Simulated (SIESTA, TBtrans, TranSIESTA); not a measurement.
# 5 layers of W in Cu(100), on the host's in-plane sites (relaxed at zero bias, lead layers held): electron transport, part 3 of 4

Aim: how much does the transmission of 5 layers of W in Cu(100), on the host's in-plane sites (relaxed at zero bias, lead layers held) hang on the level of theory, and what does each level cost? The current runs along the third cell vector; the first and last atoms are layers of the leads.

SIESTA 5.4.2, TranSIESTA 5.4.2 and TBtrans 5.4.2; PBE, numerical atomic orbitals (DZP), PseudoDojo norm-conserving files converted to PSML; other levels are named step by step (the session's first sound run).

So far. Step 4 (The junction at zero bias): The cycle met its tolerances with 165 electrons missing, so this case is not a sound solution and its transmission is not used. The charge balance is the check that shows it. Step 5 (Self-consistent junction, 0 V, case periodic cell): Counted from each run's Fermi level, the end layer's on-site energies lie 0.023 eV from those of the bulk electrode, a small step on average.

In doubt: a PseudoDojo file used here is known to give poor structures and forces (steps 6, 7, 8), which bears on pressures, cells, forces and phonons.

### Step 6. T(E) at 0 V

This step: PBE, numerical atomic orbitals (DZP), PseudoDojo norm-conserving files converted to PSML; Hamiltonian of the periodic cell between leads' self-energies (TBtrans 5.4.2).

With the Hamiltonian fixed, the transmission follows on an energy grid along the real axis; no further self-consistency is needed.

The input, TBT.fdf:

```
TS.Voltage 0 eV
TBT.HS DEV.TSHS
%block TBT.k
  20 0 0 0.0
  0 20 0 0.0
  0 0 1 0.0
%endblock TBT.k
%block TBT.Contour.line
  from -0.62 eV to 0.62 eV
  delta 0.04 eV
  method mid-rule
%endblock TBT.Contour.line
TBT.T.Bulk true
TBT.DOS.Gf true
TBT.T.Eig 0
TBT.Elecs.Eta 0.0001 eV
%include DEV.fdf
```

Launch:

```sh
$ OMP_NUM_THREADS=1 mpirun -n 4 tbtrans TBT.fdf > periodic.tbt0.out
```

Output:

```text
[set-up: chosen lines alone; mixer, timer, moment and ruler lines and repeats of a warning are left out throughout]
                           *  WELCOME TO TBtrans  *
reinit: Reading from file TBT.fdf
reinit: System Label: DEV
tbt: Number of transport k-points = 202
tbt: Electronic temperature (reference)             =  300.0000 K
tbt: No applied bias
tbt:           >> Electrodes <<
tbt: >> Left
tbt:   Chemical shift                               =    0.000000 eV
tbt:   Electronic temperature                       =  300.000000 K
tbt:   Electrode self-energy imaginary Eta          =  0.1000E-03 eV
tbt: >> Right
tbt:   Chemical shift                               =    0.000000 eV
tbt:   Electronic temperature                       =  300.000000 K
tbt:   Electrode self-energy imaginary Eta          =  0.1000E-03 eV
ts:              >> TBtrans contour <<
 Left principal cell is perfect!
 Right principal cell is perfect!
Region (10): [A]-device
  [ 5 -- 14 ]
  [ 1 -- 4 ]
  [ 5 -- 8 ]
  [ 15 -- 18 ]
  [ 11 -- 14 ]
Region (4): [TRI] device region
tbt: [memory] sum of electrode and sparse: 6.899 MB
tbt: Estimated file size of DEV.TBT.nc: 8.253 MB
[...]
Currents (ensure entire Fermi function window):
Left -> Right, V [V] / I [A]:  0.00000     V /  0.00000     A
Left -> Right, V [V] / P [W]:  0.00000     V /  0.00000     W
```

Wall time 73 s (4 MPI ranks of Arm Neoverse V2, shared host); peak memory 0.19 GiB.

Numbers from this step:

| Quantity | Value |
| --- | --- |
| transmission at the Fermi level | 0.2495 |
| open channels of the lead | 0.8922 |
| conductance | 0.2498 G₀ |
| conductance per area | 2.92e14 S/m² |

One spin. Transmission against energy, zero at the Fermi level:

| energy (eV) | transmission |
| --- | --- |
| -0.600 | 0.251 |
| -0.560 | 0.263 |
| -0.520 | 0.258 |
| -0.480 | 0.270 |
| -0.440 | 0.275 |
| -0.400 | 0.282 |
| -0.360 | 0.297 |
| -0.320 | 0.294 |
| -0.280 | 0.293 |
| -0.240 | 0.279 |
| -0.200 | 0.273 |
| -0.160 | 0.251 |
| -0.120 | 0.248 |
| -0.080 | 0.250 |
| -0.040 | 0.248 |
| 0.000 | 0.250 |
| 0.040 | 0.251 |
| 0.080 | 0.251 |
| 0.120 | 0.255 |
| 0.160 | 0.264 |
| 0.200 | 0.267 |
| 0.240 | 0.280 |
| 0.280 | 0.261 |
| 0.320 | 0.256 |
| 0.360 | 0.231 |
| 0.400 | 0.228 |
| 0.440 | 0.260 |
| 0.480 | 0.263 |
| 0.520 | 0.287 |
| 0.560 | 0.312 |
| 0.600 | 0.298 |

At the mean Fermi level; k in fractions of b1, b2. Transmission by k, the first 40 of 202 rows:

| k1 | k2 | weight | t |
| --- | --- | --- | --- |
| -0.45 | 0 | 0.005 | 0.7716 |
| -0.4 | 0 | 0.005 | 0.5917 |
| -0.35 | 0 | 0.005 | 0.02037 |
| -0.3 | 0 | 0.005 | 1.64e-4 |
| -0.25 | 0 | 0.005 | 1.02e-7 |
| -0.2 | 0 | 0.005 | 0.8311 |
| -0.15 | 0 | 0.005 | 0.6789 |
| -0.1 | 0 | 0.005 | 4.02e-5 |
| -0.05 | 0 | 0.005 | 0.03546 |
| 0 | 0 | 0.0025 | 0.0758 |
| 0.5 | 0 | 0.0025 | 2.16e-11 |
| -0.45 | 0.05 | 0.005 | 0.04748 |
| -0.4 | 0.05 | 0.005 | 0.1309 |
| -0.35 | 0.05 | 0.005 | 0.006173 |
| -0.3 | 0.05 | 0.005 | 1.55e-4 |
| -0.25 | 0.05 | 0.005 | 9.38e-4 |
| -0.2 | 0.05 | 0.005 | 0.68 |
| -0.15 | 0.05 | 0.005 | 0.8497 |
| -0.1 | 0.05 | 0.005 | 3.15e-8 |
| -0.05 | 0.05 | 0.005 | 0.01767 |
| 0 | 0.05 | 0.005 | 0.03546 |
| 0.05 | 0.05 | 0.005 | 0.01767 |
| 0.1 | 0.05 | 0.005 | 3.15e-8 |
| 0.15 | 0.05 | 0.005 | 0.8497 |
| 0.2 | 0.05 | 0.005 | 0.68 |
| 0.25 | 0.05 | 0.005 | 9.38e-4 |
| 0.3 | 0.05 | 0.005 | 1.55e-4 |
| 0.35 | 0.05 | 0.005 | 0.006173 |
| 0.4 | 0.05 | 0.005 | 0.1309 |
| 0.45 | 0.05 | 0.005 | 0.04748 |
| 0.5 | 0.05 | 0.005 | 9.91e-14 |
| -0.45 | 0.1 | 0.005 | 1.24e-4 |
| -0.4 | 0.1 | 0.005 | 0.00354 |
| -0.35 | 0.1 | 0.005 | 7.49e-4 |
| -0.3 | 0.1 | 0.005 | 6.44e-5 |
| -0.25 | 0.1 | 0.005 | 0.03088 |
| -0.2 | 0.1 | 0.005 | 0.09125 |
| -0.15 | 0.1 | 0.005 | 0.1083 |
| -0.1 | 0.1 | 0.005 | 3.24e-4 |
| -0.05 | 0.1 | 0.005 | 3.15e-8 |

Mulliken DOS an atom, one spin over height of the atomic layer and energy from the Fermi level.

Values in states/eV, 22 rows by 10 columns, each cell a mean:
```
0.544 0.091 0.345 0.290 0.413 0.302 0.343 0.134 0.171 0.164
0.700 0.095 0.451 0.446 0.565 0.438 0.445 0.136 0.158 0.139
0.729 0.118 0.301 0.322 0.325 0.305 0.284 0.133 0.147 0.130
0.577 0.121 0.347 0.290 0.274 0.280 0.337 0.139 0.143 0.127
0.443 0.123 0.255 0.246 0.241 0.237 0.252 0.131 0.139 0.127
0.335 0.125 0.265 0.219 0.195 0.216 0.302 0.140 0.135 0.123
0.343 0.155 0.571 0.318 0.274 0.311 0.539 0.167 0.135 0.121
0.352 0.112 0.270 0.207 0.201 0.208 0.260 0.134 0.132 0.123
0.389 0.103 0.202 0.166 0.185 0.168 0.203 0.132 0.133 0.133
0.416 0.092 0.195 0.148 0.170 0.150 0.196 0.128 0.125 0.129
0.452 0.095 0.226 0.164 0.225 0.166 0.234 0.135 0.122 0.139
0.479 0.098 0.239 0.165 0.234 0.167 0.245 0.136 0.156 0.186
0.481 0.091 0.237 0.155 0.199 0.157 0.241 0.132 0.137 0.157
0.486 0.112 0.313 0.238 0.285 0.240 0.314 0.151 0.118 0.130
0.480 0.097 0.252 0.167 0.198 0.168 0.250 0.135 0.110 0.123
0.502 0.103 0.226 0.138 0.160 0.138 0.224 0.142 0.141 0.188
0.496 0.111 0.251 0.145 0.196 0.143 0.250 0.148 0.138 0.163
0.509 0.198 0.421 0.284 0.199 0.285 0.423 0.234 0.166 0.153
0.514 0.252 0.527 0.345 0.201 0.348 0.530 0.285 0.173 0.141
0.465 0.136 0.245 0.168 0.167 0.172 0.251 0.166 0.136 0.124
0.466 0.161 0.280 0.237 0.171 0.245 0.292 0.191 0.142 0.128
0.485 0.118 0.236 0.158 0.127 0.165 0.241 0.147 0.138 0.126
```
Columns: height of the atomic layer (Å) from 8.23 to 27.6 (not evenly spaced); rows upwards: energy from the Fermi level (eV) from -0.6 to 0.6.

One spin. The open channels of the lead by energy, zero at the Fermi level:

| energy (eV) | open channels of the lead |
| --- | --- |
| -0.600 | 0.832 |
| -0.560 | 0.852 |
| -0.520 | 0.852 |
| -0.480 | 0.862 |
| -0.440 | 0.862 |
| -0.400 | 0.882 |
| -0.360 | 0.882 |
| -0.320 | 0.882 |
| -0.280 | 0.882 |
| -0.240 | 0.882 |
| -0.200 | 0.852 |
| -0.160 | 0.852 |
| -0.120 | 0.892 |
| -0.080 | 0.892 |
| -0.040 | 0.912 |
| 0.000 | 0.892 |
| 0.040 | 0.892 |
| 0.080 | 0.892 |
| 0.120 | 0.912 |
| 0.160 | 0.912 |
| 0.200 | 0.912 |
| 0.240 | 0.912 |
| 0.280 | 0.932 |
| 0.320 | 0.952 |
| 0.360 | 0.952 |
| 0.400 | 0.952 |
| 0.440 | 0.952 |
| 0.480 | 0.952 |
| 0.520 | 0.952 |
| 0.560 | 0.972 |
| 0.600 | 0.972 |

One spin; device region. Density of states, device against energy, zero at the Fermi level; read off at these points:

| energy (eV) | density of states, device (states/eV) |
| --- | --- |
| -0.600 | 1.90 |
| -0.560 | 2.04 |
| -0.520 | 2.51 |
| -0.480 | 1.99 |
| -0.440 | 1.83 |
| -0.400 | 5.12 |
| -0.360 | 2.09 |
| -0.320 | 2.07 |
| -0.240 | 1.95 |
| -0.200 | 1.80 |
| -0.160 | 2.65 |
| -0.080 | 1.95 |
| -0.040 | 2.04 |
| 0.000 | 2.23 |
| 0.040 | 1.80 |
| 0.080 | 1.74 |
| 0.160 | 1.87 |
| 0.200 | 1.85 |
| 0.240 | 3.38 |
| 0.320 | 1.97 |
| 0.360 | 2.09 |
| 0.440 | 2.73 |
| 0.480 | 2.77 |
| 0.560 | 4.39 |
| 0.600 | 2.15 |

The conductance is 0.250 G0. The layers next to the electrodes carry up to 3.9 times the density of states of their neighbours, as a mean over the energy window, which a clean join to the bulk electrodes would not give, so these densities of states aren't the junction's own. In two junctions of this kind that were run again with their own Hamiltonian in the electrode layers, the excess vanished and the conductance moved by 4 and 5 % (one of them with a smaller broadening too); single k-points can move more. By hand: With G0 = 2e²/h = 77.48 µS, G = 0.250 × 77.48 µS = 19.4 µS, a resistance of 51.7 kΩ a cell. Per area that is a resistance of 0.00342 Ω µm², or 2.47 fΩ m² once the contact resistance of the lead's 0.8969 channels (thermal mean) is taken off.

### Step 7. Self-consistent junction, 0 V, case basis SZP, periodic cell

This step: PBE, numerical atomic orbitals (SZP), PseudoDojo norm-conserving files converted to PSML; periodic run of the junction (SIESTA 5.4.2).

Changed here: basis SZP, periodic cell. A smaller basis is cheaper as a rule and a larger one more complete; the conductance shows what that is worth. The electrode was run again at this level first.

The input, DEV.fdf:

```
SystemLabel DEV
NumberOfAtoms 18
NumberOfSpecies 2
%block ChemicalSpeciesLabel
  1 29 Cu
  2 74 W
%endblock ChemicalSpeciesLabel
LatticeConstant 1.0 Ang
%block LatticeVectors
  2.573869 0.000000 0.000000
  0.000000 2.573869 0.000000
  0.000000 0.000000 35.795246
%endblock LatticeVectors
AtomicCoordinatesFormat Ang
%block AtomicCoordinatesAndAtomicSpecies
  0.000000 0.000000 0.910000 1
  1.286934 1.286934 2.730000 1
  0.000000 0.000000 4.550000 1
  1.286934 1.286934 6.370000 1
  -0.000001 -0.000001 8.227641 1
  1.286935 1.286935 10.125217 1
  -0.000000 -0.000000 12.203971 2
  1.286934 1.286934 14.594928 2
  -0.000000 -0.000000 16.986256 2
  1.286934 1.286934 19.377669 2
  -0.000001 -0.000001 21.775134 2
  1.286934 1.286934 23.853159 1
  -0.000000 -0.000001 25.746263 1
  1.286934 1.286934 27.601785 1
  0.000000 0.000000 29.425246 1
  1.286934 1.286934 31.245246 1
  0.000000 0.000000 33.065246 1
  1.286934 1.286934 34.885246 1
%endblock AtomicCoordinatesAndAtomicSpecies
XC.Functional GGA
XC.Authors PBE
PAO.BasisSize SZP
PAO.EnergyShift 0.01 Ry
PAO.SplitNorm 0.15
Mesh.Cutoff 300 Ry
ElectronicTemperature 300 K
Spin non-polarized
MaxSCFIterations 200
SCF.MustConverge true
SCF.DM.Tolerance 0.0001
SCF.H.Tolerance 0.001 eV
SCF.Mixer.Method Pulay
SCF.Mixer.Weight 0.05
SCF.Mixer.History 10
WriteMullikenPop 1
%block kgrid.MonkhorstPack
  10 0 0 0.0
  0 10 0 0.0
  0 0 2 0.0
%endblock kgrid.MonkhorstPack
%block TS.Elecs
  Left
  Right
%endblock TS.Elecs
%block TS.Elec.Left
  HS ELEC.TSHS
  DM-init bulk
  chemical-potential Left
  semi-inf-direction -A3
  electrode-position 1
  bulk true
  Eta 0.0001 eV
  Out-of-core true
  tbt.Out-of-core false
%endblock TS.Elec.Left
%block TS.Elec.Right
  HS ELEC.TSHS
  DM-init bulk
  chemical-potential Right
  semi-inf-direction +A3
  electrode-position end -1
  bulk true
  Eta 0.0001 eV
  Out-of-core true
  tbt.Out-of-core false
%endblock TS.Elec.Right
%block TS.ChemPots
  Left
  Right
%endblock TS.ChemPots
%block TS.ChemPot.Left
  mu V/2
  contour.eq
    begin
      C-Left
      T-Left
    end
%endblock TS.ChemPot.Left
%block TS.Contour.C-Left
  part circle
  from -130.0 eV + V/2 to -10 kT + V/2
  points 40
  method g-legendre
%endblock TS.Contour.C-Left
%block TS.Contour.T-Left
  part tail
  from prev to inf
  points 10
  method g-fermi
%endblock TS.Contour.T-Left
%block TS.ChemPot.Right
  mu -V/2
  contour.eq
    begin
      C-Right
      T-Right
    end
%endblock TS.ChemPot.Right
%block TS.Contour.C-Right
  part circle
  from -130.0 eV - V/2 to -10 kT - V/2
  points 40
  method g-legendre
%endblock TS.Contour.C-Right
%block TS.Contour.T-Right
  part tail
  from prev to inf
  points 10
  method g-fermi
%endblock TS.Contour.T-Right
TS.Elecs.Neglect.Principal true
TS.Contours.Eq.Pole 2.5 eV
%block TS.Contours.nEq
  neq
%endblock TS.Contours.nEq
%block TS.Contour.nEq.neq
  part line
  from -|V|/2 - 5 kT to |V|/2 + 5 kT
  delta 0.02 eV
  method mid-rule
%endblock TS.Contour.nEq.neq
Diag.ParallelOverK true
SaveElectrostaticPotential true
DM.UseSaveDM true
SolutionMethod diagon
TS.HS.Save true
```

Launch:

```sh
$ OMP_NUM_THREADS=1 mpirun -n 4 siesta DEV.fdf > szp.scf0.out
```

Output:

```text
[...]
initatomlists: Number of atoms, orbitals, and projectors:     18   234   394
siesta: k-grid: Number of k-points = 116
Attempting to read DM from file... Failed...
InitMesh: MESH = 30 x 30 x 384 = 345600
[...]
iscf     Eharris(eV)        E_KS(eV)     FreeEng(eV)     dDmax    Ef(eV) dHmax(eV)
[...]
scf:   46   -77366.559417   -77366.559418   -77366.576877  0.000069 -1.752879  0.003720
   scf:   47   -77366.559417   -77366.559418   -77366.576877  0.000049 -1.753439  0.001180
   scf:   48   -77366.559419   -77366.559418   -77366.576878  0.000012 -1.753573  0.001282
   scf:   49   -77366.559418   -77366.559418   -77366.576878  0.000011 -1.753589  0.000597
[...]
SCF Convergence by DM+H criterion
max |DM_out - DM_in|         :     0.0000113784
max |H_out - H_in|      (eV) :     0.0005973022
SCF cycle converged after 49 iterations
siesta:         Total =  -77366.559418
siesta:         Fermi =      -1.753589
Job completed
```

Wall time 1.7 min (4 MPI ranks); peak memory 0.88 GiB.

Counted from each run's Fermi level, the end layer's on-site energies lie 0.024 eV from those of the bulk electrode, a small step on average. The largest force on an atom between the electrode layers is 0.41 eV/Å.

### Step 8. Transmission at zero bias

This step: PBE, numerical atomic orbitals (SZP), PseudoDojo norm-conserving files converted to PSML; Hamiltonian of the periodic cell between leads' self-energies (TBtrans 5.4.2).

TBT.fdf is that of step 6.

Launch:

```sh
$ OMP_NUM_THREADS=1 mpirun -n 4 tbtrans TBT.fdf > szp.tbt0.out
```

Output:

```text
[set-up: chosen lines alone; mixer, timer, moment and ruler lines and repeats of a warning are left out throughout]
                           *  WELCOME TO TBtrans  *
reinit: Reading from file TBT.fdf
reinit: System Label: DEV
tbt: Number of transport k-points = 202
tbt: Electronic temperature (reference)             =  300.0000 K
tbt: No applied bias
tbt:           >> Electrodes <<
tbt: >> Left
tbt:   Chemical shift                               =    0.000000 eV
tbt:   Electronic temperature                       =  300.000000 K
[...]
tbt:   Electronic temperature                       =  300.000000 K
tbt:   Electrode self-energy imaginary Eta          =  0.1000E-03 eV
ts:              >> TBtrans contour <<
 Left principal cell is perfect!
 Right principal cell is perfect!
Region (10): [A]-device
  [ 5 -- 14 ]
  [ 1 -- 4 ]
  [ 5 -- 8 ]
  [ 15 -- 18 ]
  [ 11 -- 14 ]
Region (4): [TRI] device region
tbt: [memory] sum of electrode and sparse: 4.020 MB
tbt: Estimated file size of DEV.TBT.nc: 5.672 MB
[...]
Currents (ensure entire Fermi function window):
Left -> Right, V [V] / I [A]:  0.00000     V /  0.00000     A
Left -> Right, V [V] / P [W]:  0.00000     V /  0.00000     W
```

Run time: 27 s. Hardware: 4 MPI ranks; peak memory 0.19 GiB.

One spin. Transmission against energy, zero at the Fermi level:

| energy (eV) | transmission |
| --- | --- |
| -0.600 | 0.246 |
| -0.560 | 0.248 |
| -0.520 | 0.255 |
| -0.480 | 0.267 |
| -0.440 | 0.275 |
| -0.400 | 0.296 |
| -0.360 | 0.297 |
| -0.320 | 0.299 |
| -0.280 | 0.282 |
| -0.240 | 0.273 |
| -0.200 | 0.259 |
| -0.160 | 0.253 |
| -0.120 | 0.251 |
| -0.080 | 0.248 |
| -0.040 | 0.244 |
| 0.000 | 0.238 |
| 0.040 | 0.252 |
| 0.080 | 0.249 |
| 0.120 | 0.247 |
| 0.160 | 0.254 |
| 0.200 | 0.260 |
| 0.240 | 0.260 |
| 0.280 | 0.253 |
| 0.320 | 0.256 |
| 0.360 | 0.230 |
| 0.400 | 0.230 |
| 0.440 | 0.242 |
| 0.480 | 0.248 |
| 0.520 | 0.273 |
| 0.560 | 0.276 |
| 0.600 | 0.267 |

The conductance is 0.244 G0, 2.2 % under that of the case periodic cell. The layers next to the electrodes carry up to 4.4 times the density of states of their neighbours, as a mean over the energy window, which a clean join to the bulk electrodes would not give, so these densities of states aren't the junction's own. In two junctions of this kind that were run again with their own Hamiltonian in the electrode layers, the excess vanished and the conductance moved by 4 and 5 % (one of them with a smaller broadening too); single k-points can move more. Per area that is a resistance of 0.00350 Ω µm², or 2.56 fΩ m² once the contact resistance of the lead's 0.9071 channels (thermal mean) is taken off.

### Step 9. The junction at zero bias, case functional LDA, periodic cell

This step: LDA, numerical atomic orbitals (DZP), PseudoDojo norm-conserving files converted to PSML; periodic run of the junction (SIESTA 5.4.2).

Changed here: functional LDA, periodic cell. The functional moves the levels of the channel against the Fermi level. The electrode was run again at this level first.

DEV.fdf, as its differences from that of step 7:

```diff
@@ -34,5 +34,5 @@
 %endblock AtomicCoordinatesAndAtomicSpecies
-XC.Functional GGA
-XC.Authors PBE
-PAO.BasisSize SZP
+XC.Functional LDA
+XC.Authors PW92
+PAO.BasisSize DZP
 PAO.EnergyShift 0.01 Ry
```

Launch:

```sh
$ OMP_NUM_THREADS=1 mpirun -n 4 siesta DEV.fdf > lda.scf0.out
```

Output:

```text
[...]
initatomlists: Number of atoms, orbitals, and projectors:     18   342   394
siesta: k-grid: Number of k-points = 116
Attempting to read DM from file... Failed...
InitMesh: MESH = 30 x 30 x 384 = 345600
[...]
iscf     Eharris(eV)        E_KS(eV)     FreeEng(eV)     dDmax    Ef(eV) dHmax(eV)
[...]
scf:   41   -77327.863707   -77327.863708   -77327.880520  0.000177 -2.071520  0.001681
   scf:   42   -77327.863709   -77327.863709   -77327.880521  0.000055 -2.071617  0.001137
   scf:   43   -77327.863709   -77327.863709   -77327.880521  0.000013 -2.071633  0.001021
   scf:   44   -77327.863708   -77327.863708   -77327.880521  0.000021 -2.071652  0.000629
[...]
SCF Convergence by DM+H criterion
max |DM_out - DM_in|         :     0.0000211547
max |H_out - H_in|      (eV) :     0.0006292066
SCF cycle converged after 44 iterations
siesta:         Total =  -77327.863708
siesta:         Fermi =      -2.071652
Job completed
```

The job ended after 3.5 min (4 MPI ranks; peak memory 1 GiB).

Counted from each run's Fermi level, the end layer's on-site energies lie 0.024 eV from those of the bulk electrode, a small step on average.

### Step 10. Transmission at zero bias

This step: LDA, numerical atomic orbitals (DZP), PseudoDojo norm-conserving files converted to PSML; Hamiltonian of the periodic cell between leads' self-energies (TBtrans 5.4.2).

TBT.fdf is that of step 8.

Launch:

```sh
$ OMP_NUM_THREADS=1 mpirun -n 4 tbtrans TBT.fdf > lda.tbt0.out
```

Output:

```text
[set-up: chosen lines alone; mixer, timer, moment and ruler lines and repeats of a warning are left out throughout]
                           *  WELCOME TO TBtrans  *
reinit: Reading from file TBT.fdf
reinit: System Label: DEV
tbt: Number of transport k-points = 202
tbt: Electronic temperature (reference)             =  300.0000 K
tbt: No applied bias
tbt:           >> Electrodes <<
tbt: >> Left
tbt:   Chemical shift                               =    0.000000 eV
tbt:   Electronic temperature                       =  300.000000 K
[...]
tbt:   Electronic temperature                       =  300.000000 K
tbt:   Electrode self-energy imaginary Eta          =  0.1000E-03 eV
ts:              >> TBtrans contour <<
 Left principal cell is perfect!
 Right principal cell is perfect!
Region (10): [A]-device
  [ 5 -- 14 ]
  [ 1 -- 4 ]
  [ 5 -- 7 ]
  [ 15 -- 18 ]
  [ 11 -- 14 ]
Region (4): [TRI] device region
tbt: [memory] sum of electrode and sparse: 6.927 MB
tbt: Estimated file size of DEV.TBT.nc: 8.253 MB
[...]
Currents (ensure entire Fermi function window):
Left -> Right, V [V] / I [A]:  0.00000     V /  0.00000     A
Left -> Right, V [V] / P [W]:  0.00000     V /  0.00000     W
```

The job ended after 71 s (4 MPI ranks; peak memory 0.21 GiB).

One spin. Table of transmission by energy, zero at the Fermi level:

| energy (eV) | transmission |
| --- | --- |
| -0.600 | 0.268 |
| -0.560 | 0.274 |
| -0.520 | 0.278 |
| -0.480 | 0.262 |
| -0.440 | 0.277 |
| -0.400 | 0.293 |
| -0.360 | 0.307 |
| -0.320 | 0.297 |
| -0.280 | 0.299 |
| -0.240 | 0.292 |
| -0.200 | 0.285 |
| -0.160 | 0.280 |
| -0.120 | 0.253 |
| -0.080 | 0.263 |
| -0.040 | 0.260 |
| 0.000 | 0.261 |
| 0.040 | 0.258 |
| 0.080 | 0.258 |
| 0.120 | 0.262 |
| 0.160 | 0.270 |
| 0.200 | 0.273 |
| 0.240 | 0.290 |
| 0.280 | 0.267 |
| 0.320 | 0.254 |
| 0.360 | 0.231 |
| 0.400 | 0.232 |
| 0.440 | 0.267 |
| 0.480 | 0.270 |
| 0.520 | 0.295 |
| 0.560 | 0.309 |
| 0.600 | 0.294 |

The conductance is 0.260 G0, 4.1 % over that of the case periodic cell. The layers next to the electrodes carry up to 4.4 times the density of states of their neighbours, as a mean over the energy window, which a clean join to the bulk electrodes would not give, so these densities of states aren't the junction's own. In two junctions of this kind that were run again with their own Hamiltonian in the electrode layers, the excess vanished and the conductance moved by 4 and 5 % (one of them with a smaller broadening too); single k-points can move more. Per area that is a resistance of 0.00329 Ω µm², or 2.33 fΩ m² once the contact resistance of the lead's 0.8971 channels (thermal mean) is taken off.

[end of part 3 of 4]

[Logs are printed without paths, hosts, clocks, repeated set-up lines and the standing remarks that a program may print on its own settings, such as how far it seeks lower states.]

[Hosts, paths, dates, database ids (printed as entryN), source tags and the programs' standing remarks are cut or masked in the printed files.]

[The hand estimate by Mott's formula is printed only where it lies within 25 % of the full integral.]
